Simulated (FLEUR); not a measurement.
## Anisotropy of free FeCo(001) film, 3 layers with FLEUR

Wanted: anisotropy for free FeCo(001) film, 3 layers, with the cost of each step.

Main program and level: FLEUR MaX-R8.1; PBE; all-electron FLAPW film, Dirac cores, scalar-relativistic bands.

## 1. The starting structure

The cell holds 3 atoms: 2 Fe and 1 Co. Cell: a = 2.857 Å, b = 2.857 Å, c = 16.857 Å, α = 90.0°, β = 90.0°, γ = 90.0°. Layers at typed spacings, unrelaxed. Vacuum lies along c.

## 2. The magnetic state

The force theorems are single passes in this state's potential, so it has to be converged first.

No symmetry is used, so that later steps may turn the spins freely; k and −k are joined. FLEUR takes the sheet as a true film: the images along c are dropped, heights are typed in bohr, and the vacuum on both sides is semi-infinite. inpgen writes inp.xml from crystal.txt; cutoffs, mixing, functional, smearing and local orbitals are then set in the file. The k list scf (kpts.xml, not shown) is a Γ-centred 10×10×1 mesh; where the ranks do not divide the number of points, some are split in two of half the weight.

inp.xml

```
<?xml version="1.0" encoding="UTF-8" standalone="no"?>
<fleurInput fleurInputVersion="0.39">
   <comment>
      Fe2Co
   </comment>
   <calculationSetup>
      <cutoffs Kmax="3.69" Gmax="11.1" GmaxXC="11.1" numbands="0"/>
      <scfLoop itmax="150" minDistance="0.00002" maxIterBroyd="15" imix="Anderson" alpha="0.03" precondParam="0.0" spinf="2.0" sdNocoIR="T"/>
      <coreElectrons ctail="F" frcor="F" kcrel="0" coretail_lmax="0"/>
      <xcFunctional name="pbe" relativisticCorrections="F"/>
      <magnetism jspins="2" l_noco="F" l_ss="F">
         <qss>0.0 0.0 0.0</qss>
         <mtNocoParams l_mperp="F" l_mtNocoPot="F" l_relaxSQA="F" mag_mixing_scheme="0" mix_RelaxWeightOffD="1.0" l_constrained="F" mix_constr="1.0"/>
         <sourceFreeMag l_sourceFree="F" l_scaleMag="F" mag_scale="1.0"/>
      </magnetism>
      <soc l_soc="F" theta="0.0" phi="0.0" spav="F"/>
      <expertModes spex="0" secvar="F"/>
      <geometryOptimization l_f="F" forcealpha="1.0" forcemix="BFGS" epsdisp="0.00001" epsforce="0.00001"/>
      <ldaU l_linMix="F" mixParam="0.05" spinf="1.0"/>
   </calculationSetup>
   <cell>
      <bzIntegration valenceElectrons="49.0" mode="hist" fermiSmearingEnergy="0.00183747">
         <kPointListSelection listName="scf"/>
         <xi:include xmlns:xi="http://www.w3.org/2001/XInclude" href="kpts.xml"> </xi:include>
      </bzIntegration>
      <xi:include xmlns:xi="http://www.w3.org/2001/XInclude" href="sym.xml"> </xi:include>
      <filmLattice scale="1.0" dVac="10.64" dTilda="13.14">
         <bravaisMatrixFilm>
            <row-1>    5.3989475379821998     0.0000000000000000</row-1>
            <row-2>    0.0000000000000000     5.3989475379821998</row-2>
         </bravaisMatrixFilm>
         <vacuumEnergyParameters vacuum="1" spinUp="-.25" spinDown="-.25"/>
         <vacuumEnergyParameters vacuum="2" spinUp="-.25" spinDown="-.25"/>
      </filmLattice>
   </cell>
   <atomSpecies>
      <species name="Iron (Fe) 2.801" element="Fe" atomicNumber="26">
         <mtSphere radius="2.22" gridPoints="735" logIncrement="0.017"/>
         <atomicCutoffs lmax="8" lnonsphr="6"/>
         <electronConfig flipSpins="F">
            <coreConfig>(1s1/2) (2s1/2) (2p1/2) (2p3/2)</coreConfig>
            <valenceConfig>(3s1/2) (3p1/2) (3p3/2) (4s1/2) (3d3/2) (3d5/2)</valenceConfig>
            <stateOccupation state="(3d3/2)" spinUp="1.4005" spinDown="0.9995"/>
            <stateOccupation state="(3d5/2)" spinUp="3.0" spinDown="0.6"/>
         </electronConfig>
         <energyParameters s="4" p="4" d="3" f="4"/>
         <lo type="SCLO" l="0" n="3" eDeriv="0"/>
         <lo type="SCLO" l="1" n="3" eDeriv="0"/>
      </species>
      <species name="Cobalt (Co2.000" element="Co" atomicNumber="27">
         <mtSphere radius="2.22" gridPoints="735" logIncrement="0.017"/>
         <atomicCutoffs lmax="8" lnonsphr="6"/>
         <electronConfig flipSpins="F">
            <coreConfig>(1s1/2) (2s1/2) (2p1/2) (2p3/2)</coreConfig>
            <valenceConfig>(3s1/2) (3p1/2) (3p3/2) (4s1/2) (3d3/2) (3d5/2)</valenceConfig>
            <stateOccupation state="(3d3/2)" spinUp="1.5" spinDown="1.3"/>
            <stateOccupation state="(3d5/2)" spinUp="3.0" spinDown="1.2"/>
         </electronConfig>
         <energyParameters s="4" p="4" d="3" f="4"/>
         <lo type="SCLO" l="0" n="3" eDeriv="0"/>
         <lo type="SCLO" l="1" n="3" eDeriv="0"/>
      </species>
   </atomSpecies>
   <atomGroups>
      <atomGroup species="Iron (Fe) 2.801">
         <filmPos label="                   1">.0000000000 .0000000000 -2.6994660098</filmPos>
         <force calculate="T" relaxXYZ="TTT"/>
         <nocoParams  alpha="0.0" beta="0.0"/>
      </atomGroup>
      <atomGroup species="Cobalt (Co2.000">
         <filmPos label="                   2">1.000/2.000 1.000/2.000 .0000000000</filmPos>
         <force calculate="T" relaxXYZ="TTT"/>
         <nocoParams  alpha="0.0" beta="0.0"/>
      </atomGroup>
      <atomGroup species="Iron (Fe) 2.801">
         <filmPos label="                   3">.0000000000 .0000000000 2.6994660098</filmPos>
         <force calculate="T" relaxXYZ="TTT"/>
         <nocoParams  alpha="0.0" beta="0.0"/>
      </atomGroup>
   </atomGroups>
   <output dos="F" band="F" slice="F">
      <bandDOS minEnergy="-.5*Htr" maxEnergy="0.5*Htr" sigma="0.015" storeEVData="T"/>
      <plotting iplot="0" polar="F">
         <plot TwoD="T" vec1="  1.0  0.0  0.0" vec2="  0.0  1.0  0.0" vec3="  0.0  0.0  1.0" zero="  0.0  0.0 -0.5" file="plot"/>
      </plotting>
      <moessbauerParams electricFieldGradient="F" isomerShift="F" coreHyperfine="F" valenceHyperfine="F"/>
   </output>
</fleurInput>
```

crystal.txt

```
Fe2Co
&input film=T cartesian=F /
2.85700000000  0.00000000000  0.00000000000
0.00000000000  2.85700000000  0.00000000000
0.00000000000  0.00000000000  1.00000000000
1.8897261246
1.0 1.0 1.0

3
26 0.00000000000  0.00000000000  -2.69946600981 : 2.801
27 0.50000000000  0.50000000000  0.00000000000 : 2.000
26 0.00000000000  0.00000000000  2.69946600981 : 2.801

&kpt div1=10 div2=10 div3=1 gamma=T /
```

Started as:

```
$ OMP_NUM_THREADS=1 inpgen -f crystal.txt -nosym -noco > inpgen.log  # inp.xml is then edited as shown
$ OMP_NUM_THREADS=1 mpirun -n 4 fleur_MPI > fleur.log
```

Output:

```text
Welcome to FLEUR        (www.flapw.de)
      MaX-Release 8.1          (www.max-centre.eu)

 ========== k-point set info ==========
 Selected k-point list: scf
 k-point list type: mesh
 0 x 0 x 0
 Number of k points: 52

 ------------Calculation Setup---------------------------
 Number of MPI-tasks      :            4
 Number of PE/node        :            4
 Number of OMP-threads    :            1
 k-points in parallel     :            4
 pe's per k-point         :            1
 No of k-point loops      :           13
 Eigenvalue solver        :       lapack
 Number of basis functions:          354
 Approximate size of matrices (H+S) per k-point:         0.004 GB
 --------------------------------------------------------
 Iteration:     1   Distance:      31.19680843 me/bohr^3
 Iteration:     2   Distance:      17.87246438 me/bohr^3
 Iteration:     3   Distance:      17.65968975 me/bohr^3
 Iteration:     4   Distance:      10.32494442 me/bohr^3
 Iteration:     5   Distance:       9.00035857 me/bohr^3
 Iteration:     6   Distance:       8.16852565 me/bohr^3
 Iteration:     7   Distance:       7.39492771 me/bohr^3
 Iteration:     8   Distance:       5.39184457 me/bohr^3
 Iteration:     9   Distance:       4.42925932 me/bohr^3
 Iteration:    10   Distance:       3.24160807 me/bohr^3
[... 19 iterations left out ...]
 Iteration:    30   Distance:       0.00052643 me/bohr^3
 Iteration:    31   Distance:       0.00045957 me/bohr^3
 Iteration:    32   Distance:       0.00039078 me/bohr^3
 Iteration:    33   Distance:       0.00032006 me/bohr^3
 Iteration:    34   Distance:       0.00018715 me/bohr^3
 Iteration:    35   Distance:       0.00011639 me/bohr^3
 Iteration:    36   Distance:       0.00003563 me/bohr^3
 Iteration:    37   Distance:       0.00003989 me/bohr^3
 Iteration:    38   Distance:       0.00003696 me/bohr^3
 Iteration:    39   Distance:       0.00000853 me/bohr^3

 ********************************************************************
 Run finished successfully
 Stop message:
   all done
 ********************************************************************

--- out.xml (last complete iteration) ---
<iteration numberForCurrentRun="   39" overallNumber="   39">
         [... left out ...]
         <bandgap value="0.0000000000" units="eV"/>
         <sumValenceSingleParticleEnergies value="-65.6624680532" units="Htr"/>
         <FermiEnergy value="-0.1418194659" units="Htr"/>
         <valenceDensity>
            <mtCharges spin="1">
               <mtCharge atomType="1" total="8.7378327" s="1.1705049" p="3.0922037" d="4.4679527" f="0.0055045"/>
               <mtCharge atomType="2" total="8.8097393" s="1.1859933" p="3.1482000" d="4.4624583" f="0.0099375"/>
               <mtCharge atomType="3" total="8.7378327" s="1.1705049" p="3.0922037" d="4.4679527" f="0.0055045"/>
            </mtCharges>
            <mtCharges spin="2">
               <mtCharge atomType="1" total="5.7137898" s="1.1490445" p="3.0940599" d="1.4642090" f="0.0053141"/>
               <mtCharge atomType="2" total="6.9899217" s="1.1949998" p="3.1868031" d="2.5990245" f="0.0074378"/>
               <mtCharge atomType="3" total="5.7137897" s="1.1490445" p="3.0940599" d="1.4642089" f="0.0053141"/>
            </mtCharges>
            <spinDependentCharge spin="1" total="28.4819059" interstitial="2.0402076" mtSpheres="26.2854048" vacuum1="0.0781467" vacuum2="0.0781467"/>
            <spinDependentCharge spin="2" total="20.5180944" interstitial="2.0079360" mtSpheres="18.4175012" vacuum1="0.0463286" vacuum2="0.0463286"/>
            <totalCharge value="49.0000002316"/>
         </valenceDensity>
         [... left out ...]
         <allElectronCharges>
            <spinDependentCharge spin="1" total="43.4819059" interstitial="2.0402076" mtSpheres="41.2854048" vacuum1="0.0781467" vacuum2="0.0781467"/>
            <spinDependentCharge spin="2" total="35.5180944" interstitial="2.0079360" mtSpheres="33.4175012" vacuum1="0.0463286" vacuum2="0.0463286"/>
            <totalCharge value="79.0000002316"/>
         </allElectronCharges>
         <magneticMomentsInMTSpheres units="muBohr">
            <globalMagMoment atomType="1" vec="0.00000   0.00000   3.02404"/>
            <localMagMoment atomType="1" vec="0.00000   0.00000   3.02404"/>
            <globalMagMoment atomType="2" vec="0.00000   0.00000   1.81982"/>
            <localMagMoment atomType="2" vec="0.00000   0.00000   1.81982"/>
            <globalMagMoment atomType="3" vec="0.00000   0.00000   3.02404"/>
            <localMagMoment atomType="3" vec="0.00000   0.00000   3.02404"/>
         </magneticMomentsInMTSpheres>
         <moessbauerParams unitsHFF="kG" unitsIS="e/bohr^3" unitsEFG="Htr/bohr^2">
         </moessbauerParams>
         <totalEnergy value="    -3938.9863251657" units="Htr">
            <sumOfEigenvalues value="    -2313.2205229068">
               <coreElectrons value="-2247.5580548536"/>
               <valenceElectrons value="-65.6624680532"/>
            </sumOfEigenvalues>
            <densityCoulombPotentialIntegral value="-6084.8817720775"/>
            <densityEffectivePotentialIntegral value="-6307.5078120102"/>
            <chargeDenXCDenIntegral value="-171.4948459440"/>
            <FockExchangeEnergyValence value="0.0000000000"/>
            <FockExchangeEnergyCore value="0.0000000000"/>
            <atomTypeDependentContributions atomType="1">
               <electronNucleiInteractionDifferentMTs value="1517.4126937013"/>
               <MadelungTerm value="-6.4403218757"/>
            </atomTypeDependentContributions>
            <atomTypeDependentContributions atomType="2">
               <electronNucleiInteractionDifferentMTs value="1666.8333238569"/>
               <MadelungTerm value="-4.7985272640"/>
            </atomTypeDependentContributions>
            <atomTypeDependentContributions atomType="3">
               <electronNucleiInteractionDifferentMTs value="1517.4126937287"/>
               <MadelungTerm value="-6.4403218597"/>
            </atomTypeDependentContributions>
            <tkbTimesEntropy value="0.0013934179"/>
            <freeEnergy value="-3938.9877185835"/>
            <extrapolationTo0K value="-3938.9870218746"/>
         </totalEnergy>
         <densityConvergence units="me/bohr^3">
            <chargeDensity spin="1" distance="0.0000046641"/>
            <chargeDensity spin="2" distance="0.0000062777"/>
            <overallChargeDensity distance="0.0000085277"/>
            <spinDensity distance="0.0000070430"/>
         </densityConvergence>
      </iteration>
```

Elapsed: 2 min, on 4 MPI ranks of Arm Neoverse V2, shared host; peak memory 0.85 GiB; 7.9 min of CPU time.

Spin moment in the muffin-tin sphere by atom:

| atom | spin moment in the muffin-tin sphere (μB) |
| --- | --- |
| Fe1 | 3.02 |
| Co2 | 1.82 |
| Fe3 | 3.02 |

This step gave:

- free energy: -107185.3162 eV
- program's band gap on this mesh (in a metal only a level spacing): 0 eV
- magnetization: 7.964 μB
- final state: ferromagnetic

After 39 cycles the largest moment stands at 3.02 μB.

## 3. Energy against the direction of the moments, rung 1

Anisotropy is a small difference, so it is taken from sums over occupied states at a frozen potential, where most errors cancel.

One pass with spin–orbit coupling for each direction, from the saved density. Inversion lets half of the mesh serve, which the program's warning doesn't know. The k list mae (kpts.xml, not shown) is a Γ-centred 17×17×1 mesh.

Changes to inp.xml since step 2:

```diff
@@ -6,4 +6,4 @@
    <calculationSetup>
-      <cutoffs Kmax="3.69" Gmax="11.1" GmaxXC="11.1" numbands="0"/>
-      <scfLoop itmax="150" minDistance="0.00002" maxIterBroyd="15" imix="Anderson" alpha="0.03" precondParam="0.0" spinf="2.0" sdNocoIR="T"/>
+      <cutoffs Kmax="3.69" Gmax="11.1" GmaxXC="11.1" numbands="97"/>
+      <scfLoop itmax="1" minDistance="0.00002" maxIterBroyd="15" imix="Anderson" alpha="0.03" precondParam="0.0" spinf="2.0" sdNocoIR="T"/>
       <coreElectrons ctail="F" frcor="F" kcrel="0" coretail_lmax="0"/>
@@ -15,3 +15,3 @@
       </magnetism>
-      <soc l_soc="F" theta="0.0" phi="0.0" spav="F"/>
+      <soc l_soc="T" theta="0.0" phi="0.0" spav="F"/>
       <expertModes spex="0" secvar="F"/>
@@ -22,3 +22,3 @@
       <bzIntegration valenceElectrons="49.0" mode="hist" fermiSmearingEnergy="0.00183747">
-         <kPointListSelection listName="scf"/>
+         <kPointListSelection listName="mae"/>
          <xi:include xmlns:xi="http://www.w3.org/2001/XInclude" href="kpts.xml"> </xi:include>
@@ -87,2 +87,5 @@
    </output>
+   <forceTheorem>
+      <MAE theta="0.0 1.5707963 1.5707963" phi="0.0 0.0 1.5707963"/>
+   </forceTheorem>
 </fleurInput>
```

Started as:

```
$ OMP_NUM_THREADS=1 mpirun -n 4 fleur_MPI -warn_only > fleur.log
```

Output:

```text
[banner, memory and clock lines left out]
Welcome to FLEUR        (www.flapw.de)
      MaX-Release 8.1          (www.max-centre.eu)
************FLEUR-Warning*****************
Error message: k-point set is not compatible to missing time-reversal symmetry in calculation.
Error occurred in subroutine: gen_bz
Error from PE:0/4
Other PEs with error messages:
     1-k-point set is not compatible to missing time-reversal symmetry in calculation.
     2-k-point set is not compatible to missing time-reversal symmetry in calculation.
     3-k-point set is not compatible to missing time-reversal symmetry in calculation.
*****************************************

 ========== k-point set info ==========
 Selected k-point list: mae
 k-point list type: mesh
 0 x 0 x 0
 Number of k points: 148

************FLEUR-Warning*****************
Error message: k-point set is not compatible to missing time-reversal symmetry in calculation.
Error occurred in subroutine: gen_bz
Error from PE:1/4
Other PEs with error messages:
     2-k-point set is not compatible to missing time-reversal symmetry in calculation.
*****************************************
 [... set-up left out ...]
 ********************************************************************
 Run finished successfully
 Stop message:
   Forcetheorem MAE
 ********************************************************************

--- out.xml (force theorem) ---
<Forcetheorem_MAE Angles="3" units="Htr">
            <Angle theta="0.0000000" phi="0.0000000" ev-sum="-65.664440921"/>
            <Angle theta="1.5707963" phi="0.0000000" ev-sum="-65.664401835"/>
            <Angle theta="1.5707963" phi="1.5707963" ev-sum="-65.664401835"/>
         </Forcetheorem_MAE>
```

Wall time 28 s (4 MPI ranks); peak memory 0.74 GiB.

Anisotropy energies, by row:

| axis | x | y | z | band energy less the first axis' (meV a cell) |
| --- | --- | --- | --- | --- |
| z | 0 | 0 | 1 | 0 |
| x | 1 | 0 | 0 | 1.064 |
| y | 0 | 1 | 0 | 1.064 |

Shape anisotropy is not in these numbers.

## 4. Anisotropy by the force theorem, rung 2

A second rung shows how far the first can be trusted.

The k list mae (kpts.xml, not shown) is a Γ-centred 26×26×1 mesh.

inp.xml is that of step 3.

Output:

```text
[banner, memory and clock lines left out]
Welcome to FLEUR        (www.flapw.de)
      MaX-Release 8.1          (www.max-centre.eu)
************FLEUR-Warning*****************
Error message: k-point set is not compatible to missing time-reversal symmetry in calculation.
Error occurred in subroutine: gen_bz
Error from PE:0/4
*****************************************

 ========== k-point set info ==========
 Selected k-point list: mae
 k-point list type: mesh
 0 x 0 x 0
 Number of k points: 340

 [... set-up left out ...]
 ********************************************************************
 Run finished successfully
 Stop message:
   Forcetheorem MAE
 ********************************************************************

--- out.xml (force theorem) ---
<Forcetheorem_MAE Angles="3" units="Htr">
            <Angle theta="0.0000000" phi="0.0000000" ev-sum="-65.664384482"/>
            <Angle theta="1.5707963" phi="0.0000000" ev-sum="-65.664344702"/>
            <Angle theta="1.5707963" phi="1.5707963" ev-sum="-65.664344702"/>
         </Forcetheorem_MAE>
```

It took 61 s on 4 MPI ranks; peak memory 1.1 GiB.

Anisotropy energies, by row:

| axis | x | y | z | band energy less the first axis' (meV a cell) |
| --- | --- | --- | --- | --- |
| z | 0 | 0 | 1 | 0 |
| x | 1 | 0 | 0 | 1.082 |
| y | 0 | 1 | 0 | 1.082 |

[end of part 1 of 2]

[Logs and program files are shortened in this print: banners, set-up blocks, solver, clock and traceback lines can be left out without a mark of their own.]

[Logs are printed without paths, hosts, clocks, repeated set-up lines and the standing remarks that a program may print on its own settings, such as how far it seeks lower states.]

[Hosts, paths, dates, database ids (printed as entryN), source tags and the programs' standing remarks are cut or masked in the printed files.]

[Where a cell is said to come from a database of computed structures, the database is the Materials Project.]
